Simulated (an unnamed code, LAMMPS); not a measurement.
# How settings change the result for glassy 77SiO2-12Na2O-12MgO (mol %) (75 atoms), part 2 of 2

Aim: see how far forces, energy, pressure and gap of glassy 77SiO2-12Na2O-12MgO (mol %) (75 atoms) move when the settings change, and what each change costs. A setting counts as converged where the r.m.s. difference of forces stays under 1 % of the r.m.s. force.

unnamed code; Kohn-Sham DFT, PBE, PAW (set soft_2), plane waves.

The cell: 20 Si, 6 Na, 3 Mg and 46 O. The quench rate of 200 K/ps is many orders above laboratory rates. The network of bonds at the start is that of the classical potential that made the cell. Only the Γ point is sampled in the main run, in a cell whose shortest periodic width is 10 Å.

So far. Step 8 (Another try, on a changed input): The fault in the input: a grid far too coarse (support_functions.accuracy = "medium" and support_functions.spacing = 0.45). The fix is to leave the spacing at the level's default. Step 9 (Other settings): Forces differ from the reference by 13 meV/Å r.m.s., 1.4 % of their size; the pressure by +0.091 GPa and the gap by +0.0079 eV. It took 64 s and 24 cycles; the reference's time can't be set against it, since the two runs asked for unlike analyses.

### 11. The reference in detail

The comparisons rest on this run, so its electronic structure is set out here.

Length of the force by element:

```
element  coordination  atoms  mean length of the force (eV/Å)  spread  least   most
     Mg           all      3                            0.562   0.302  0.274  0.980
     Na           all      6                            0.293   0.121  0.111  0.505
      O           all     46                             1.51   0.668  0.327   2.94
     Si           all     20                             1.45   0.678  0.156   2.57
```

Intrinsic-atomic-orbital charges by element:

| element | coordination | atoms | mean charge (e) | spread | least | most |
| --- | --- | --- | --- | --- | --- | --- |
| Mg | all | 3 | 1.63 | 0.0113 | 1.62 | 1.64 |
| Na | all | 6 | 0.816 | 0.0103 | 0.803 | 0.836 |
| O | all | 46 | -0.962 | 0.093 | -1.18 | -0.867 |
| Si | all | 20 | 1.72 | 0.0379 | 1.64 | 1.78 |

Density of states as counts of states in windows of 1 eV (from the Fermi level), total and the larger projections:

| from (eV) | to (eV) | total | O p | Si p |
| --- | --- | --- | --- | --- |
| -14 | -12 | 0.0 | 0.0 | 0.0 |
| -12 | -11 | 2.0 | 1.3 | 0.1 |
| -11 | -10 | 7.4 | 5.0 | 0.4 |
| -10 | -9 | 10.7 | 7.4 | 0.9 |
| -9 | -8 | 15.1 | 10.9 | 2.0 |
| -8 | -7 | 20.0 | 15.4 | 3.8 |
| -7 | -6 | 13.4 | 10.5 | 2.5 |
| -6 | -5 | 28.8 | 23.7 | 2.6 |
| -5 | -4 | 46.1 | 40.3 | 2.7 |
| -4 | -3 | 51.9 | 48.1 | 1.6 |
| -3 | -2 | 41.7 | 39.6 | 0.8 |
| -2 | -1 | 31.1 | 29.6 | 0.6 |
| -1 | 0 | 6.1 | 5.8 | 0.2 |
| 0 | 1 | 1.6 | 1.5 | 0.1 |
| 1 | 2 | 0.0 | 0.0 | 0.0 |
| 2 | 3 | 1.9 | 0.0 | 0.0 |
| 3 | 4 | 0.1 | 0.0 | 0.0 |
| 4 | 5 | 6.4 | 0.6 | 0.8 |

With fixed occupations the program's Fermi level is the highest filled level; weight inside the gap is the broadening of levels at its edges.

Between -26 and -14 eV lie 128 more states.

The stored curve holds about 404 of the 440 electrons; the rest, give or take the few that broadening carries across the Fermi level, lie in deeper levels below its range.

The levels nearest the highest filled one (over half full), pooled over k-points and spins:

```csv
level less the highest filled one (eV),occupation
-1.11,2
-1.10,2
-0.986,2
-0.798,2
-0.0694,2
0,2
2.87,0
4.39,0
4.63,0
4.83,0
5.04,0
5.17,0
```

Valence density in the ab plane at fractional z = 0.857, with atoms of Si and Na and Mg and O within 0.2 Å of it. It is the smooth field of the valence electrons, not physical close to the nuclei.

Ten steps, logarithmic in the rise over the least value, from '_' (0 e/Å³) to '@' (17 e/Å³), each cell a mean:
```
____....______..--++##**==::__________........__________
______......__..--**####++::________..::----::........__
::....::++**==..::==**++--..________..::------::..::::::
==::..==%%@@##::..::::::....::::..____..::----::::--==++
==--..--##@@**::__________..--==--..____..::::..::==++**
--::....--==::..____________::::..______..::::::::--====
....__....::::::..____________..______..::====--::..::::
______..--====--..__________....______..==****==::..____
______..--++++--..______..........____..==++**==::______
______..::----::..____..::::::......__..::====--::______
________........____....::::....::::::::::::::::....____
________......____....::::....::--======--......::..____
______--****--..__..::--::::..--++####**==::..----::..__
____..**@@@@**::....::::::::..--++####**==::::--==--::..
____..++%%%%++..__..............--++++==::....::----::..
______..----..__________________..::::....____........__
____________________________________....________________
__________........________________::++**==..____________
..........::====--....____________==%%@@##::__________..
----::::::==****++--..........____==%%@@##::________..::
====--::::==****++--::..::::..____..==++--__________..--
--==--::::--====--::......::..______________________..::
::::::........::::::::::::....________________________..
__........____..::--====--..____________________________
```
Columns run along a (10.0 Å), rows up along b (10.0 Å). Atoms in or near the plane, at fractional coordinates: Si at (0.79, 0.51), Si at (0.39, 0.09), Na at (0.68, 0.20), Na at (0.17, 0.42), Mg at (0.18, 0.83), O at (0.38, 0.94), O at (0.64, 0.44).

Electrostatic potential energy in the ab plane at fractional z = 0.857, with atoms of Si and Na and Mg and O within 0.2 Å of it. With pseudopotentials it is smooth inside the atoms' cores, unlike the true potential.

Ten even steps from '_' (-51 eV) to '@' (10 eV), each cell a mean:
```
@@@@@@@@@@@@@@@@@@++::::##@@@@@@@@@@@@@@@@@@@@@@@@@@@@@@
@@@@@@%%%%%%%%@@%%==..::**@@@@@@@@@@@@@@@@%%%%%%%%@@@@@@
@@@@@@##==--**%%@@##++++%%@@@@@@@@@@@@@@%%##**++**##@@@@
%%@@%%++____::##@@@@@@@@@@@@%%##%%@@@@@@%%##--__..++##**
**@@%%**..__--##@@@@@@@@@@%%##**##%%@@@@%%##::____==++==
%%@@@@%%****##%%@@@@@@@@@@@@%%##%%@@@@@@@@%%++--==**####
@@@@@@@@@@%%@@@@@@@@@@@@@@@@@@@@@@@@@@@@@@%%####%%%%@@@@
@@@@@@@@@@####@@@@@@@@@@@@@@@@@@@@@@@@@@%%====##@@@@@@@@
@@@@@@@@@@##**@@@@@@@@@@@@@@%%@@@@@@@@@@%%====##@@@@@@@@
@@@@@@@@@@@@@@@@@@@@@@@@%%****##%%@@@@@@%%**++##%%@@@@@@
@@@@@@@@@@@@@@@@@@@@@@%%++....--##%%@@%%++..__--**%%@@@@
@@@@@@@@%%%%@@@@@@@@@@%%--____..******##--______++%%@@@@
@@@@%%##====##@@@@@@@@%%++::..--++::..--++..__--**%%@@@@
@@@@%%++____==%%@@@@@@@@%%##**##++....--##****####%%@@@@
@@@@%%**....++%%@@@@@@@@@@@@@@@@%%**++##@@@@%%@@%%@@@@@@
@@@@@@%%####%%@@@@@@@@@@@@@@@@@@@@@@@@@@@@@@@@@@@@@@@@@@
@@@@@@@@@@@@@@@@@@@@@@@@@@@@@@@@@@@@@@%%@@@@@@@@@@@@@@@@
@@@@@@@@@@@@@@@@@@@@@@@@@@@@@@@@@@%%**++##%%@@@@@@@@@@@@
@@@@@@@@@@@@%%##@@@@@@%%@@@@@@@@%%**..__::##@@@@@@@@@@@@
@@%%##%%%%##----++##****##%%@@@@%%**..__--%%@@@@@@@@@@@@
##**++++####----++++....--##%%@@@@%%**++##%%@@@@@@@@@@@@
%%**++++##%%######--____..**%%@@@@@@%%%%@@@@@@@@@@@@@@@@
@@%%####%%@@@@@@%%++....--##%%@@@@@@@@@@@@@@@@@@@@@@@@@@
@@@@%%%%@@@@@@@@@@%%++++##%%@@@@@@@@@@@@@@@@@@@@@@@@@@@@
```
Columns run along a (10.0 Å; values clipped at the 3rd and 97th percentile), rows up along b (10.0 Å). Atoms in or near the plane, at fractional coordinates: Si at (0.79, 0.51), Si at (0.39, 0.09), Na at (0.68, 0.20), Na at (0.17, 0.42), Mg at (0.18, 0.83), O at (0.38, 0.94), O at (0.64, 0.44).

Mean intrinsic-atomic-orbital charges: Mg +1.63, Na +0.82, O -0.96, Si +1.72 e.

### 12. Distances and neighbours

These statistics describe the geometry on which the runs were made.

Density 2.48 g/cm³, 13.45 Å³ an atom.

Pair distribution functions g(r), in bins of 0.2 Å:

```csv
r (Å),total,O-O,O-Si,O-Na,O-Mg,Si-Si,Si-Na
1.50,1.39,0.00,4.25,0.00,0.00,0.00,0.00
1.70,3.00,0.00,9.19,0.00,0.00,0.00,0.00
1.90,0.15,0.00,0.00,0.00,3.02,0.00,0.00
2.10,0.22,0.00,0.00,0.00,4.43,0.00,0.00
2.30,0.28,0.00,0.00,2.21,1.18,0.00,0.00
2.50,1.24,2.86,0.00,1.64,0.00,0.00,0.00
2.70,1.48,3.70,0.00,0.78,0.00,0.00,0.00
2.90,0.43,0.36,0.05,1.06,0.00,2.06,0.00
3.10,0.94,0.55,0.18,1.55,0.30,4.36,2.48
3.30,0.99,1.00,0.80,0.80,0.77,0.77,3.03
3.50,0.97,0.77,0.96,1.41,2.14,0.00,1.40
3.70,1.08,0.64,1.62,1.06,0.86,0.14,2.48
3.90,1.17,0.76,1.70,1.27,1.32,0.52,2.00
4.10,1.05,0.64,1.78,0.70,0.52,0.72,1.39
4.30,1.00,0.69,1.52,0.70,1.10,0.87,1.07
4.50,0.85,0.94,0.63,1.00,1.73,0.88,0.33
4.70,1.17,1.30,0.78,1.90,1.72,1.09,0.76
4.90,1.03,1.32,0.73,1.20,0.61,1.18,0.69
```

Local excerpt of 8 atoms (numbers count through the whole input) about O54, whose charge lies farthest from its element's mean; x, y, z are measured from there.

```csv
atom,x,y,z,distance (Å),intrinsic-atomic-orbital charge (e),Fx,Fy,Fz (eV/Å)
O54,0.00,0.00,0.00,0.00,-1.18,2.65,-0.09,1.28
Si14,-1.31,0.08,-0.85,1.57,1.64,-0.19,-0.63,1.95
Mg28,0.49,0.01,1.93,2.00,1.64,-0.28,-0.33,-0.03
Mg27,2.10,0.24,-0.33,2.14,1.62,0.51,0.48,-0.68
O57,-2.29,0.95,0.25,2.49,-0.91,-0.64,0.39,-0.78
O30,-1.91,-1.47,-0.98,2.60,-0.92,-0.75,0.03,-0.72
O62,-1.33,0.65,-2.30,2.74,-1.11,0.02,0.63,-2.48
O71,1.37,1.59,-1.86,2.80,-1.11,-0.24,-2.13,-0.98
```

### 13. Results

```
free energy per atom                             : -714.4745 eV/atom
pressure                                         : 5.449 GPa
r.m.s. force component                           : 0.8918 eV/Å
gap (highest filled to lowest empty level) : 2.869 eV
wall time of the 7 DFT runs                      : 7 min
```

**Reading.** Tightening the reference moves its forces by 0.057 % with a cutoff of 500 eV and 0.57 % with the k-mesh 2×2×2, within the tolerance. Of the other numerical variants, support functions low (0.069 %) stays within 1 % of the reference. The change to functional PBE0 moves the forces by 177 meV/Å r.m.s. (20 %). Left aside here: hamiltonian.pseudopotentials.kind = "nc", scf.mixing.algorithm = "broyden" and scf.mixing.beta = 0.05 (13 meV/Å). At 75 atoms the run with support functions low takes roughly 8.4 times the time of plane waves (whose run also made extra analyses, so the like-for-like ratio is larger), in 12 SCF cycles against 9. Differences between support functions and plane waves include what basis error the plane-wave run still has. The gap changes by +2.37 eV with PBE0.

Between filled and empty levels lie 2.87 eV (at Γ alone); a semilocal functional tends to put such gaps too low. In a disordered cell it changes from sample to sample, and tail or defect levels can set it.

Caveats: The geometry was minimised with a classical potential after classical dynamics and isn't relaxed at this level: its force components are 0.89 eV/Å r.m.s. The stress is far from hydrostatic: its diagonal is 7.4, 4.4, 4.6 GPa, compression counted positive. The pressure of 5.4 GPa belongs to a cell and atoms that aren't relaxed at this level.

Measured cost of this study's runs, whether or not they are used above (Na6Mg3Si20O46, 75 atoms), on shared hosts:

| program | run | level | k-mesh | cutoff | hardware | wall time |
| --- | --- | --- | --- | --- | --- | --- |
| unnamed code | SCF and DOS | PBE | 1×1×1 | 420 eV | 4 threads of Arm Neoverse V2 | 10 s |
| unnamed code | SCF and DOS | PBE | 1×1×1 | 500 eV | 4 threads of Arm Neoverse V2 | 12 s |
| unnamed code | SCF and DOS | PBE, low-accuracy support functions | 1×1×1 | 420 eV | 4 threads of Arm Neoverse V2 | 86 s |
| unnamed code | SCF and DOS | PBE0 | 1×1×1 | 420 eV | 4 threads of Arm Neoverse V2 | 2.2 min |
| unnamed code | SCF and DOS | PBE | 2×2×2 | 420 eV | 4 threads of Arm Neoverse V2 | 81 s |
| unnamed code | SCF (altered settings) | PBE, medium-accuracy support functions | 1×1×1 | 464 eV | 4 threads of Arm Neoverse V2 | 35 s |
| unnamed code | SCF and DOS | PBE | 1×1×1 | 1240 eV | 4 threads of Arm Neoverse V2 | 64 s |

[Logs are printed without paths, hosts, clocks, repeated set-up lines and the standing remarks that a program may print on its own settings, such as how far it seeks lower states.]

[Hosts, paths, dates, database ids (printed as entryN), source tags and the programs' standing remarks are cut or masked in the printed files.]
